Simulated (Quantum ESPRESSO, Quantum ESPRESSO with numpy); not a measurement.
# Carriers in Zn4Se3S (ordered alloy, x = 0.75, cubic ordering, run in its primitive cell, cell built by hand), part 7 of 7

How do electrons and holes move in Zn4Se3S (ordered alloy, x = 0.75, cubic ordering, run in its primitive cell, cell built by hand)? Find the band edges, their curvature and the transport coefficients against doping.

Quantum ESPRESSO 7.5; DFT PBEsol, scalar-relativistic, plane waves, GBRV ultrasoft pseudopotentials.

So far. Step 6 (Bands along a path): On this path the gap is direct, 1.40 eV, with the valence top at Γ and the conduction bottom at Γ. Step 7 (Effective masses): The refined gap is 1.399 eV, within a few meV of the value on the ground-state mesh. The valence top is threefold here, which spin–orbit coupling would split.

The structure was built from a prototype and need not be the compound's stable phase.

### 8. Boltzmann transport at constant relaxation time

Boltzmann transport with one relaxation time: doping only moves the chemical potential, and τ drops out of the Seebeck and Hall coefficients.

This step: DFT PBEsol, scalar-relativistic, plane waves, GBRV ultrasoft pseudopotentials (Quantum ESPRESSO with numpy post-processing).

Numbers from this step:

* hole density-of-states mass at 300 K: 1.66 m_e, all valleys
* electron density-of-states mass at 300 K: 0.113 m_e, all valleys; rough where light
* gap used: 1.399 eV

Rigid bands, constant relaxation time; rows that the mesh does not resolve are left out; x, y and z agree. Transport, by row, the first 40 of 44 rows:

| T (K) | doping (cm^-3, + holes) | mu - E_VBM (eV) | S x (uV/K) | sigma/tau x (1/(Ω m s)) | kappa_e/tau x (W/(m K s)) | S² sigma/tau x (W/(m K² s)) | R_H, B along z (cm³/C) | Lorenz number (1e-8 V²/K²) | conductivity mass (m_e) | minority/majority carriers | mean S with tau ~ 1/DOS (uV/K) |
| --- | --- | --- | --- | --- | --- | --- | --- | --- | --- | --- | --- |
| 300 | -1.00e21 | 2.667 | -19.5 | 6.42e19 | 4.92e14 | 2.45e10 | -0.00482 | 2.56 | 0.439 | 8.30e-47 | 24.1 |
| 300 | -3.00e20 | 2.232 | -14.3 | 2.88e19 | 2.06e14 | 5.91e9 | -0.0197 | 2.38 | 0.294 | 5.70e-39 | 2 |
| 300 | -1.00e20 | 1.898 | -20.8 | 1.32e19 | 9.79e13 | 5.75e9 | -0.0625 | 2.47 | 0.213 | 7.00e-33 | -7.9 |
| 300 | -3.00e19 | 1.662 | -40.7 | 5.28e18 | 3.74e13 | 8.73e9 | -0.208 | 2.36 | 0.16 | 2.20e-28 | -12.9 |
| 300 | -1.00e18 | 1.41 | -218.6 | 2.33e17 | 1.33e12 | 1.11e10 | -6.27 | 1.91 | 0.121 | 1.10e-22 | -161.3 |
| 300 | -1.00e17 | 1.342 | -408.9 | 2.36e16 | 1.31e11 | 3.95e9 | -62.8 | 1.85 | 0.119 | 1.50e-20 | -349.8 |
| 300 | 1.00e17 | 0.1624 | 782.2 | 4.05e15 | 2.28e10 | 2.48e9 | 76.8 | 1.88 | 0.696 | 1.60e-20 | 714.3 |
| 300 | 1.00e18 | 0.1028 | 584 | 4.05e16 | 2.28e11 | 1.38e10 | 7.67 | 1.88 | 0.696 | 1.60e-22 | 516.4 |
| 300 | 3.00e18 | 0.0741 | 489.6 | 1.21e17 | 6.83e11 | 2.91e10 | 2.55 | 1.88 | 0.697 | 1.70e-23 | 422.8 |
| 300 | 1.00e19 | 0.0421 | 386.9 | 4.04e17 | 2.28e12 | 6.05e10 | 0.76 | 1.88 | 0.698 | 1.50e-24 | 322.7 |
| 300 | 3.00e19 | 0.0113 | 294.8 | 1.21e18 | 6.85e12 | 1.05e11 | 0.249 | 1.89 | 0.7 | 1.50e-25 | 237 |
| 300 | 1.00e20 | -0.0282 | 198.1 | 4.01e18 | 2.35e13 | 1.57e11 | 0.0716 | 1.95 | 0.703 | 9.90e-27 | 153.2 |
| 300 | 3.00e20 | -0.0797 | 121 | 1.19e19 | 7.62e13 | 1.75e11 | 0.0223 | 2.13 | 0.709 | 4.50e-28 | 84.3 |
| 300 | 1.00e21 | -0.1795 | 62.4 | 3.93e19 | 2.66e14 | 1.53e11 | 0.0062 | 2.26 | 0.717 | 2.80e-30 | 45.2 |
| 600 | -3.00e20 | 2.225 | -27.3 | 2.84e19 | 4.15e14 | 2.11e10 | -0.02 | 2.44 | 0.298 | 1.20e-19 | 3.5 |
| 600 | -1.00e20 | 1.89 | -43.1 | 1.31e19 | 1.87e14 | 2.43e10 | -0.0625 | 2.37 | 0.215 | 2.40e-16 | -10.2 |
| 600 | -3.00e19 | 1.65 | -78.8 | 5.11e18 | 6.78e13 | 3.17e10 | -0.21 | 2.21 | 0.166 | 8.30e-14 | -40.1 |
| 600 | -1.00e19 | 1.514 | -135.2 | 1.95e18 | 2.38e13 | 3.56e10 | -0.632 | 2.04 | 0.145 | 3.40e-12 | -95.6 |
| 600 | -3.00e18 | 1.418 | -220 | 6.24e17 | 7.12e12 | 3.02e10 | -2.11 | 1.9 | 0.135 | 7.40e-11 | -169 |
| 600 | -1.00e18 | 1.35 | -308.3 | 2.13e17 | 2.36e12 | 2.02e10 | -6.32 | 1.85 | 0.133 | 8.30e-10 | -252.7 |
| 600 | -1.00e17 | 1.226 | -503.8 | 2.15e16 | 2.35e11 | 5.45e9 | -63.2 | 1.82 | 0.131 | 9.10e-8 | -446 |
| 600 | 1.00e17 | 0.3874 | 874.4 | 3.97e15 | 4.42e10 | 3.03e9 | 67.5 | 1.85 | 0.71 | 9.20e-8 | 820.6 |
| 600 | 1.00e18 | 0.2683 | 676 | 3.97e16 | 4.42e11 | 1.81e10 | 6.75 | 1.85 | 0.71 | 9.20e-10 | 622.3 |
| 600 | 3.00e18 | 0.2113 | 581.4 | 1.19e17 | 1.32e12 | 4.02e10 | 2.25 | 1.86 | 0.71 | 1.00e-10 | 527.9 |
| 600 | 1.00e19 | 0.1485 | 478 | 3.97e17 | 4.42e12 | 9.06e10 | 0.673 | 1.86 | 0.71 | 9.10e-12 | 424.8 |
| 600 | 3.00e19 | 0.09 | 384.1 | 1.19e18 | 1.33e13 | 1.75e11 | 0.223 | 1.87 | 0.711 | 9.70e-13 | 331.9 |
| 600 | 1.00e20 | 0.0218 | 283 | 3.96e18 | 4.48e13 | 3.17e11 | 0.0661 | 1.89 | 0.712 | 7.80e-14 | 233.9 |
| 600 | 3.00e20 | -0.0516 | 195.6 | 1.18e19 | 1.38e14 | 4.52e11 | 0.0214 | 1.95 | 0.716 | 6.30e-15 | 152 |
| 600 | 1.00e21 | -0.1678 | 112.3 | 3.88e19 | 4.87e14 | 4.90e11 | 0.00598 | 2.09 | 0.725 | 2.00e-16 | 79.4 |
| 900 | -3.00e20 | 2.212 | -42.6 | 2.80e19 | 6.26e14 | 5.09e10 | -0.0201 | 2.48 | 0.302 | 4.80e-13 | 6.5 |
| 900 | -1.00e20 | 1.876 | -64.8 | 1.28e19 | 2.66e14 | 5.39e10 | -0.0631 | 2.3 | 0.22 | 1.10e-10 | -16.5 |
| 900 | -3.00e19 | 1.629 | -114.1 | 4.87e18 | 9.22e13 | 6.35e10 | -0.213 | 2.1 | 0.173 | 8.90e-9 | -64.6 |
| 900 | -1.00e19 | 1.48 | -182.6 | 1.82e18 | 3.19e13 | 6.06e10 | -0.639 | 1.95 | 0.155 | 1.80e-7 | -132 |
| 900 | -3.00e18 | 1.361 | -274.7 | 5.73e17 | 9.63e12 | 4.33e10 | -2.13 | 1.87 | 0.147 | 2.80e-6 | -219.8 |
| 900 | -1.00e18 | 1.267 | -365.7 | 1.94e17 | 3.22e12 | 2.60e10 | -6.4 | 1.84 | 0.145 | 2.80e-5 | -308.8 |
| 900 | -1.00e17 | 1.085 | -561 | 1.96e16 | 3.63e11 | 6.18e9 | -63.7 | 2.06 | 0.144 | 0.003 | -504.3 |
| 900 | 1.00e17 | 0.6334 | 898.3 | 3.97e15 | 2.70e11 | 3.20e9 | 56.2 | 7.57 | 0.712 | 0.003 | -1.3 |
| 900 | 1.00e18 | 0.455 | 729.1 | 3.90e16 | 6.64e11 | 2.07e10 | 6.27 | 1.89 | 0.723 | 3.00e-5 | 660.9 |
| 900 | 3.00e18 | 0.3696 | 634.7 | 1.17e17 | 1.94e12 | 4.71e10 | 2.09 | 1.84 | 0.723 | 3.30e-6 | 580.8 |
| 900 | 1.00e19 | 0.2758 | 531.2 | 3.90e17 | 6.43e12 | 1.10e11 | 0.627 | 1.83 | 0.723 | 3.00e-7 | 478.9 |

Mean of the diagonal. Table of Seebeck coefficient by p-type doping:

```csv
p-type doping (cm^-3),300 K (μV/K),600 K (μV/K),900 K (μV/K)
1.0e17,782,874,898
1.0e18,584,676,729
3.0e18,490,581,635
1.0e19,387,478,531
3.0e19,295,384,437
1.0e20,198,283,335
3.0e20,121,196,244
1.0e21,62.4,112,153
```

The density of states has structure finer than the step of the table below, so its rows give means over 0.1 eV, whole bins alone (the curve runs from -1.5 to 2.88 eV). Peaks (eV: height): -1.20: 6.82, -0.86: 5.95, -0.72: 8.81.

Density of states against energy, zero at the valence-band maximum; means over each step:

```
energy (eV)  density of states (states/eV/cell)
       -1.4                                5.90
       -1.3                                5.44
       -1.2                                6.18
       -1.1                                4.89
       -1.0                                4.82
       -0.9                                5.19
       -0.8                                4.66
       -0.7                                6.29
       -0.6                                3.53
       -0.5                                3.01
       -0.4                                2.63
       -0.3                                1.97
       -0.2                                1.58
       -0.1                                1.04
        0.0                               0.206
        0.1                                   0
        0.2                                   0
        0.3                                   0
        0.4                                   0
        0.5                                   0
        0.6                                   0
        0.7                                   0
        0.8                                   0
        0.9                                   0
        1.0                                   0
        1.1                                   0
        1.2                                   0
        1.3                                   0
        1.4                             0.00345
        1.5                              0.0164
        1.6                              0.0260
        1.7                              0.0401
        1.8                              0.0523
        1.9                              0.0699
        2.0                              0.0876
        2.1                               0.110
        2.2                               0.132
        2.3                               0.162
        2.4                               0.194
        2.5                               0.281
        2.6                               0.410
        2.7                               0.734
        2.8                                1.34
```

Settings: bands on 10×10×10 points, 416 star functions (5 a point), sums on 70×70×70; no shift of the gap.

The thermal density-of-states mass of electrons, 0.11 mₑ, agrees with 0.11 mₑ from the curvature and the valley count.

### 9. What came out

| Quantity | Value |
| --- | --- |
| gap | 1.399 eV, direct |
| valence-band maximum | Γ |
| conduction-band minimum | Γ |
| electron masses (mₑ) | 0.109, 0.109, 0.109 |
| hole masses along [100], from the top branch down (mₑ) | 0.595, 0.595, 0.114 |
| hole masses along [111], from the top branch down (mₑ) | 1.3, 1.3, 0.0942 |
| Seebeck coefficient at 300 K, p-type 1e19 cm⁻³ (x, y, z) | 387, 387, 387 µV/K |

**Reading.** Zn4Se3S (ordered alloy, x = 0.75, cubic ordering, run in its primitive cell, cell built by hand) has a direct gap of 1.40 eV at this level, from Γ to Γ, with conductivity masses of 0.11 mₑ (from the curvature) for electrons and 0.70 mₑ (thermal average) for holes. The conduction valley is nearly isotropic. The valence top is 3-fold degenerate, so holes have several branches whose masses depend on direction. Spin–orbit coupling, left out here, would split a branch off, which lowers the hole density of states and the p-type Seebeck coefficient. At 1e20 cm⁻³ and 300 K the power factor over τ is larger for holes, by a factor of 27; equal relaxation times are assumed, which favours heavy bands. In a two-band k·p picture mₑ/m* = 1 + E_P/E_g, which gives a Kane energy of 11 eV: the mass scales with the gap, so a level that opens the gap makes the electrons heavier. Between 1e17 and 1e18 cm⁻³ the Seebeck coefficient of holes falls by 198 µV/K, the (k/e) ln 10 = 198 µV/K a decade of a non-degenerate gas. Semilocal functionals usually give gaps that are too small, and light masses that are too light along with them. Spin–orbit coupling is left out, which can shift and split bands of the heavier elements. One small ordered cell stands for the alloy; a random alloy has other splittings and another bowing.

Measured cost of this study's runs, whether or not they are used above (Quantum ESPRESSO's pw.x, PBEsol, Zn4Se3S, 8 atoms, cutoff 45 Ry), all on 4 MPI ranks of Arm Neoverse V1, shared host:

| run | k-mesh | dense mesh | runs | wall time |
| --- | --- | --- | --- | --- |
| SCF | 4×4×4 | – | 2 | 33 to 49 s each |
| cell relaxation | 4×4×4 | – | 1 | 5.6 min |
| states at fixed density | 10×10×10 | 10×10×10 | 1 | 2.5 min |
| bands at fixed density | – | – | 2 | 2.3 to 4.2 min each |

Each time is that of one step. Some steps read the files of earlier runs, which need not all be listed here.

[Launcher and loader lines and one remark on files are left out of these logs.]

[Logs are printed without paths, hosts, clocks, repeated set-up lines and the standing remarks that a program may print on its own settings, such as how far it seeks lower states.]

[Hosts, paths, dates, database ids (printed as entryN), source tags and the programs' standing remarks are cut or masked in the printed files.]
